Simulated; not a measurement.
## How many bands does the GW gap of GeH/GeH (chair bilayer) need?

Wanted: a G0W0 gap for GeH/GeH (chair bilayer) that is converged in bands and cutoff, or an estimate of the limit.

Program: an electronic-structure code. Level of theory: G0W0 on PBEsol, plane waves, PAW; PAW set soft_1. Results are calculated unless marked as measured.

## (1) Set-up

The cell holds 8 atoms: 4 Ge and 4 H. Cell: a = 4.003 Å, b = 4.003 Å, c = 39.800 Å, α = 90.0°, β = 90.0°, γ = 120.0°. Regions: layer 1 (GeH), 4 atoms (2 Ge and 2 H); layer 2 (GeH), 4 atoms (2 Ge and 2 H). Vacuum lies along c.

The structure was relaxed with PBEsol-D3(BJ). The runs that relaxed it are not among those shown. The Coulomb interaction is cut off across the vacuum.

## (2) 206 empty bands, screening to 30 eV

Now the one-shot GW correction: screening in the RPA, then the self-energy of the levels asked for. This step takes PAW set soft_1 files.

input.yaml

```yaml
crystal:
  lattice:
    - [4.0028251011, 0.0, 0.0]
    - [-2.0014125505, 3.4665482244, 0.0]
    - [0.0, 0.0, 39.8]
  atoms:
    - { symbol: Ge, position: [0.3333333333, 0.6666666667, 0.4530991326] }
    - { symbol: Ge, position: [0.6666666667, 0.3333333333, 0.434800514] }
    - { symbol: H, position: [0.3333333333, 0.6666666667, 0.4918624217] }
    - { symbol: H, position: [0.6666666667, 0.3333333333, 0.3959434081] }
    - { symbol: Ge, position: [0.3333333333, 0.6666666667, 0.5651946197] }
    - { symbol: Ge, position: [0.0, 0.0, 0.5468925416] }
    - { symbol: H, position: [0.3333333333, 0.6666666667, 0.6040565919] }
    - { symbol: H, position: [0.0, 0.0, 0.5080985572] }
  periodic: [true, true, false]
kpoints:
  mp_grid: { grid: [6, 6, 1] }
hamiltonian:
  xc: pbesol
  pseudopotentials: { kind: paw, paw: { folder: soft_1 }, xc_functional: pbe }
scf:
  occupations: { method: fixed }
gw:
  n_empty_bands: 206
  ecut_chi: 30
  qp_bands: [v2, c2]
  qp_kpoints: band_edges
  screening: { model: contour_deformation }
```

Launch:

```sh
$ dft run input.yaml --threads 4 --pin off --max-ram 17510MiB --backend cpu --events-out ev --progress --plain --runs-dir out
```

Numbers of over 12 decimals in the logs are rounded to 6 here.

Log:

```text
Engine: dft, aarch64-unknown-linux-gnu
Pseudopotentials: kind: paw
Pseudopotential: Ge, paw, valence charge 14, recommended cutoff 420 eV (normal), soft_1/Ge.paw
Pseudopotential: H, paw, valence charge 1, recommended cutoff 420 eV (normal), soft_1/H.paw
Functional definition: PBEsol
  exchange = pbesol_x
  correlation = pbesol_c
Crystal: 8 atoms, lattice volume = 552.264 Å³
Basis set: ecut = 420 eV, 10897 PW (Γ)
Bands: 38, of which v1, the nominal top of the filled ones, is band 30 counted from 1 (29 counted from 0)
Symmetry: 6 space group operations
Space group: P3m1 (ITA 156), of the structure as read, at distance tolerance 8.2e-5 Å
k-points: 7 of 36 (time reversal used)
Non-local potential: Ge, projectors of the file, l = 0: 2, l = 1: 2, l = 2: 3, l = 3: 1
Non-local potential: H, projectors of the file, l = 0: 2, l = 1: 1
PAW form: soft (Blöchl's): semilocal exchange-correlation on the pseudo side does not see the compensation charge
PAW frozen core: Ge, regenerated for the run's functional, and the local potential with it (the file was generated under x = pbe(κ = 0.804, μ = 0.219515), c = pbe(β = 0.066725))
PAW one-centre angular grid: Ge, 590 points (default); XC on 64 Gauss nodes
PAW one-centre angular grid: H, 110 points (default); XC on 64 Gauss nodes
Initial density: superposition of atomic densities (neutral atoms: chi_scale 0, normalization atom)
Initial wavefunctions: pseudopotential atomic-orbital guess
Functional: x = pbesol(κ = 0.804, μ = 0.123457), c = pbesol(β = 0.046)
SCF iter   1: F=—  HF=-17076.487722 eV  |F-HF|=—  |Δ(HF+E_count)|=         —  Δρ=2.63e-2  dr2=3.18e0  ethr=3.10e-3  ⟨swp⟩=6.4  Hψ=1038  notcnv=0  defer=38
preconditioner: auto → Resta (q_TF=auto, 1.885 Å⁻¹)  ε∞=1.3  [insulator: Δε(μ)=1.165 eV  Ē_g=22.065 eV  n_scr=64 (ndim 8)  ℏωp=12.2 eV  f_vac=0.737  ε∞_Penn≈1.3  vacuum switching on, ρ_ref=3.5e-2 e/Å³]
SCF iter   2: F=—  HF=-17075.718605 eV  |F-HF|=—  |Δ(HF+E_count)|=   7.69e-1  Δρ=1.11e-2  dr2=5.83e-1  ethr=3.10e-3  ⟨swp⟩=2.4  Hψ=398  notcnv=0  defer=39
SCF iter   3: F=—  HF=-17075.652507 eV  |F-HF|=—  |Δ(HF+E_count)|=   6.61e-2  Δρ=3.45e-3  dr2=4.20e-1  ethr=9.72e-4  ⟨swp⟩=4.0  Hψ=402  notcnv=0  defer=42
SCF iter   4: F=—  HF=-17075.572865 eV  |F-HF|=—  |Δ(HF+E_count)|=   7.96e-2  Δρ=1.09e-3  dr2=7.25e-3  ethr=7.00e-4  ⟨swp⟩=3.4  Hψ=374  notcnv=0  defer=42
SCF iter   5: F=—  HF=-17075.572354 eV  |F-HF|=—  |Δ(HF+E_count)|=   5.11e-4  Δρ=3.83e-4  dr2=5.31e-4  ethr=1.21e-5  ⟨swp⟩=3.4  Hψ=416  notcnv=0  defer=42
SCF iter   6: F=—  HF=-17075.572585 eV  |F-HF|=—  |Δ(HF+E_count)|=   2.31e-4  Δρ=1.56e-4  dr2=8.32e-4  ethr=8.84e-7  ⟨swp⟩=3.3  Hψ=504  notcnv=0  defer=42
SCF iter   7: F=—  HF=-17075.572464 eV  |F-HF|=—  |Δ(HF+E_count)|=   1.21e-4  Δρ=3.72e-5  dr2=7.89e-6  ethr=8.84e-7  ⟨swp⟩=2.4  Hψ=304  notcnv=0  defer=42
SCF iter   8: F=—  HF=-17075.572467 eV  |F-HF|=—  |Δ(HF+E_count)|=   3.30e-6  Δρ=1.05e-5  dr2=6.49e-7  ethr=1.31e-8  ⟨swp⟩=3.0  Hψ=501  notcnv=0  defer=41
SCF iter   9: F=-17075.572467 eV  HF=-17075.572467 eV  |F-HF|=3.61e-8  |Δ(HF+E_count)|=   1.14e-7  Δρ=3.29e-6  dr2=4.88e-8  ethr=1.67e-10  ⟨swp⟩=19.7  Hψ=1509  notcnv=0
SCF 1 converged in 9 iterations: F = -17075.572467 eV  dr2 = 4.88e-8
  greatest PAW one-centre occupation: 0.998 electrons in one spin orbital (limit 2), on the Ge atom at site 5 (counted from 0), in its partial waves of l = 2
NSCF: frozen V_eff on 7 k-points
G₀W₀ screening: q 1/7
[... further progress lines ...]
SCF converged after 9 iterations
Free energy (F): -17075.572467 eV
Harris-Foulkes:  -17075.572467 eV  (|F-HF|=3.61e-8)
Internal energy: -17075.572467 eV  (E = F + TS)
E sigma→0 (E₀):  -17075.572467 eV
Fermi energy:    -4.831040 eV
--- Per-component energies (eV) ---
  E_band       = -1346.369155
  E_kinetic    = 423.041998
  E_local      = -180285.053770  (includes V_loc(G=0)·N_el)
  E_nonlocal   = 884.016101
  E_hartree    = 89556.331705
  E_xc         = -317.328583
  E_vxc        = -303.588326  (∫ρ·V_xc dr)
  E_paw        = -7896.196012  (= ΣΔE_a)
  E_vpaw       = -1177.447904  (= ΣTr[D̂ρ^β])
  E_aug_tail   = -0.003552  (compensation charges beyond the density's cutoff)
  E_ewald      = 80555.947895
  E_core_change = 3.671751  (= ΣΔE_core)
  E_smearing   = -0.000000  (= −TS)
  E_closure    = -0.000000  (closes the sum)
  Σ components = -17075.572467   (vs F -17075.572467, Δ=0.00e0)
--- Band table (eV; the first three rows and the last of 7) ---
  k-point 0: bands = [... 26 lower, -4.9258, -4.9258, -4.8310, -4.8310, -3.7469, -3.4376, -1.1182 (-1.1182°), -0.7861, ... 4 higher]
  k-point 1: bands = [... 26 lower, -6.9295, -6.3413, -5.4858, -5.3624, -2.4287, -2.3149, -1.1510 (-1.1510°), -0.5977 (-0.5977°), ... 4 higher]
  k-point 2: bands = [... 26 lower, -7.5318, -7.1765, -6.2417, -6.1039, -2.9394, -2.6320, -1.2350, -0.3352 (-0.3352°), ... 4 higher]
  k-point 6: bands = [... 26 lower, -8.3434, -7.8988, -7.7494, -7.5159, -1.2685, -1.0952, -0.8999, 0.2969, ... 4 higher]
  ° read free of the cell's end (the report's vacuum.weakly_bound_levels)
--- G₀W₀: contour deformation, 6 samples at zero and on the imaginary axis and 2 off it, 36 q-points, 206 empty bands' worth ---
  eigenvalues of the whole cell's RPA ε∞ on this k-mesh (on a slab, of 1 + 4πα/V) = 1.1804, 6.0527, 6.0527; static W/v taken at q = 0 is 0.370979
  gw.qp_kpoints: band_edges: 4 of 7 stored k-points solved, in 1 pass; an edge of the gap read off the rows below is read off those points alone
    valence top: of the k-points left out ik 4 came nearest to being solved in a further pass, in band 30 (counted from 1, as in the quasiparticle table): it holds the edge there only if its correction is more favourable than any solved in that band by at least 1.519 eV; those differ by 0.145 eV
    conduction bottom: of the k-points left out ik 5 came nearest to being solved in a further pass, in band 31 (counted from 1, as in the quasiparticle table): it holds the edge there only if its correction is more favourable than any solved in that band by at least 1.971 eV; those differ by 0.222 eV
  `?` marks the rows in doubt; gw_qp.tsv's column doubts and the gw_qp event give each row's grounds
    ik  band        ε_KS         Σx   Σc(E_QP)       V_xc       Z   E_QP_lin       E_QP  E_QP is
     0    29     -4.8310   -15.4773     1.4070   -14.1648  0.7229    -4.7371    -4.7366  root
     0    30     -4.8310   -15.4773     1.4070   -14.1648  0.7229    -4.7371    -4.7366  root
     0    31     -3.7469   -10.7969    -2.9228   -14.6237  0.7322    -2.7247    -2.8429  root ?
     0    32     -3.4376   -10.1828    -2.8953   -13.9075  0.7264    -2.5273    -2.6082  root
     1    29     -5.4858   -15.1716     1.5535   -13.6446  0.7163    -5.4594    -5.4593  root
     1    30     -5.3624   -15.2688     1.5361   -13.7757  0.7180    -5.3195    -5.3194  root
     1    31     -2.4287    -9.0543    -3.2427   -13.1030  0.7245    -1.5520    -1.6227  root
     1    32     -2.3149    -8.7085    -3.2413   -12.7151  0.7241    -1.4867    -1.5497  root
     2    29     -6.2417   -15.1125     1.8510   -13.2157  0.7078    -6.2876    -6.2874  root
     2    30     -6.1039   -15.2180     1.8255   -13.3656  0.7102    -6.1308    -6.1308  root
     2    31     -2.9394    -7.9973    -3.2216   -11.9008  0.7300    -2.2165    -2.2576  root
     2    32     -2.6320    -8.0386    -3.2720   -11.9769  0.7246    -1.9185    -1.9656  root
     3    29     -6.5337   -15.1190     1.9736   -13.0763  0.7048    -6.6031    -6.6029  root
     3    30     -6.3930   -15.2246     1.9462   -13.2282  0.7072    -6.4434    -6.4432  root
     3    31     -3.0916    -8.1974    -3.1990   -12.0798  0.7295    -2.3668    -2.4083  root
     3    32     -2.8704    -7.8602    -3.2341   -11.7275  0.7273    -2.2004    -2.2372  root
```

Run time: 1.9 min. Hardware: 4 threads of Arm Neoverse V1, shared host; peak memory 2.8 GiB; 7.3 min of CPU time.

This step gave:

```yaml
bands_summed: 236
plane_waves_in_the_screening_matrix: 197
q_points_in_the_mesh: 36
g0w0_gap_on_the_mesh: 1.894 eV
k_of_the_valence_top: 0, 0, 0
k_of_the_conduction_bottom: 0, 0, 0
starting_gap_on_the_mesh: 1.084 eV
z_at_the_valence_top: 0.7229
z_at_the_conduction_bottom: 0.7322
least_direct_g0w0_gap_on_the_computed_points: 1.894 eV
```

The gap on the mesh goes from 1.08 eV to 1.89 eV, a correction of +0.81 eV. The program marks an edge row as in doubt. Between the two edge states, bare exchange in place of the xc potential would open the gap by 5.14 eV, and correlation takes back 4.33 eV.

## (3) 511 empty bands, screening to 55 eV

Bands and screening cutoff are moved together, since each hides the error of the other.

Changes to input.yaml since step 2:

```diff
@@ -22,5 +22,6 @@
   occupations: { method: fixed }
+  convergence: { dr2_threshold: 1.0e-10 }
 gw:
-  n_empty_bands: 206
-  ecut_chi: 30
+  n_empty_bands: 511
+  ecut_chi: 55.0
   qp_bands: [v2, c2]
```

Log:

```text
[...]
Crystal: 8 atoms, lattice volume = 552.264 Å³
Basis set: ecut = 420 eV, 10897 PW (Γ)
Bands: 38, of which v1, the nominal top of the filled ones, is band 30 counted from 1 (29 counted from 0)
[... 1 set-up line as in the run before ...]
[...]
k-points: 7 of 36 (time reversal used)
[...]
SCF iter   1: F=—  HF=-17076.487722 eV  |F-HF|=—  |Δ(HF+E_count)|=         —  Δρ=2.63e-2  dr2=3.18e0  ethr=3.10e-3  ⟨swp⟩=6.4  Hψ=1038  notcnv=0  defer=38
[...]
SCF iter  12: F=-17075.572467 eV  HF=-17075.572467 eV  |F-HF|=2.58e-10  |Δ(HF+E_count)|=  2.91e-10  Δρ=7.30e-8  dr2=3.80e-11  ethr=1.00e-12  ⟨swp⟩=20.6  Hψ=1517  notcnv=0
SCF 1 converged in 12 iterations: F = -17075.572467 eV  dr2 = 3.80e-11
[...]
NSCF: frozen V_eff on 7 k-points
G₀W₀ screening: q 1/7
[... further progress lines ...]
SCF converged after 12 iterations
Free energy (F): -17075.572467 eV
[...]
Internal energy: -17075.572467 eV  (E = F + TS)
E sigma→0 (E₀):  -17075.572467 eV
Fermi energy:    -4.831066 eV
[...]
--- Band table (eV; the first three rows and the last of 7) ---
  k-point 0: bands = [... 26 lower, -4.9259, -4.9259, -4.8311, -4.8311, -3.7469, -3.4376, -1.1183 (-1.1183°), -0.7862, ... 4 higher]
  k-point 1: bands = [... 26 lower, -6.9296, -6.3414, -5.4858, -5.3625, -2.4288, -2.3149, -1.1510 (-1.1510°), -0.5977 (-0.5977°), ... 4 higher]
  k-point 2: bands = [... 26 lower, -7.5319, -7.1765, -6.2418, -6.1040, -2.9394, -2.6320, -1.2350, -0.3352 (-0.3352°), ... 4 higher]
  k-point 6: bands = [... 26 lower, -8.3435, -7.8988, -7.7495, -7.5159, -1.2684, -1.0952, -0.8999, 0.2969, ... 4 higher]
  ° read free of the cell's end (the report's vacuum.weakly_bound_levels)
[...]
0    29     -4.8311   -15.4773     1.0581   -14.1647  0.7181    -5.0896    -5.0855  root
     0    30     -4.8311   -15.4773     1.0581   -14.1647  0.7181    -5.0896    -5.0855  root
     0    31     -3.7469   -10.7969    -3.1063   -14.6237  0.7273    -2.9759    -3.0265  root
     0    32     -3.4376   -10.1828    -3.1003   -13.9075  0.7217    -2.7761    -2.8132  root
     1    29     -5.4858   -15.1717     1.2313   -13.6446  0.7121    -5.7873    -5.7815  root
     1    30     -5.3625   -15.2688     1.2060   -13.7757  0.7137    -5.6548    -5.6495  root
     1    31     -2.4288    -9.0543    -3.4465   -13.1030  0.7210    -1.7962    -1.8266  root
     1    32     -2.3149    -8.7086    -3.4423   -12.7151  0.7206    -1.7239    -1.7507  root
[...]
3    29     -6.5337   -15.1191     1.6785   -13.0763  0.7014    -6.9080    -6.8980  root
     3    30     -6.3930   -15.2246     1.6419   -13.2282  0.7035    -6.7564    -6.7476  root
     3    31     -3.0916    -8.1974    -3.3694   -12.0797  0.7267    -2.5591    -2.5787  root
     3    32     -2.8704    -7.8603    -3.4025   -11.7275  0.7247    -2.3891    -2.4057  root
```

Elapsed: 9.6 min, on 4 threads; peak memory 7.1 GiB; 37 min of CPU time.

Numbers from this step:

```
bands summed                                 : 541
plane waves in the screening matrix          : 559
q-points in the mesh                         : 36
G0W0 gap on the mesh                         : 2.059 eV
k of the valence top                         : 0, 0, 0
k of the conduction bottom                   : 0, 0, 0
starting gap on the mesh                     : 1.084 eV
Z at the valence top                         : 0.7181
Z at the conduction bottom                   : 0.7273
least direct G0W0 gap on the computed points : 2.059 eV
```

Against the run with 6×6×1 mesh, 206 empty bands, screening to 30 eV, PAW set soft_1 files, the gap moves by +0.17 eV.

## (4) The runs together

Times are wall times on 4 threads of Arm Neoverse V1, shared host, good to a factor of about two.

| mesh | files | frequency | bands summed | cutoff (eV) | start (eV) | G0W0 (eV) | time | host memory (GiB) |
| --- | --- | --- | --- | --- | --- | --- | --- | --- |
| 6×6×1 | PAW set soft_1 | contour deformation | 236 | 30 | 1.084 | 1.894 | 1.9 min | 2.8 |
| 6×6×1 | PAW set soft_1 | contour deformation | 541 | 55 | 1.084 | 2.059 | 9.6 min | 7.1 |

The parts of the quasiparticle energy at the two band edges (eV; QP = start + Σx + Σc − Vxc):

| run | edge | start | Σx | Σc | Vxc | Z | QP |
| --- | --- | --- | --- | --- | --- | --- | --- |
| 236 bands | valence top | -4.83 | -15.48 | 1.41 | -14.16 | 0.72 | -4.74 |
| 236 bands | conduction bottom | -3.75 | -10.80 | -2.92 | -14.62 | 0.73 | -2.84 |
| 541 bands | valence top | -4.83 | -15.48 | 1.06 | -14.16 | 0.72 | -5.09 |
| 541 bands | conduction bottom | -3.75 | -10.80 | -3.11 | -14.62 | 0.73 | -3.03 |

## (5) Summary of results

```
236 bands, 30 eV : 1.894 eV
541 bands, 55 eV : 2.059 eV
mesh and start   : 6×6×1, PBEsol
```

What this shows: From 236 to 541 bands the gap moves by +0.17 eV while the time grows 5.1-fold. Σc changes by −0.35 eV at the valence top and −0.18 eV at the conduction bottom, so both edges matter. The mesh in the plane is coarse for a sheet; gap and any exciton binding can still move on denser ones. The many-body steps are scalar-relativistic: spin-orbit coupling is not in them.

[Paths, hosts, dates, memory and timing lines, banners, echoed tables and standing remarks are left out of the program output.]

[Logs are printed without paths, hosts, clocks, repeated set-up lines and the standing remarks that a program may print on its own settings, such as how far it seeks lower states.]

[Runs of the session that timed out or met a known fault of the program may be left out.]

[Cells called generated may have been cut or substituted from an entry of the Crystallography Open Database or the Materials Project.]

[Hosts, paths, dates, database ids (printed as entryN), source tags and the programs' standing remarks are cut or masked in the printed files.]
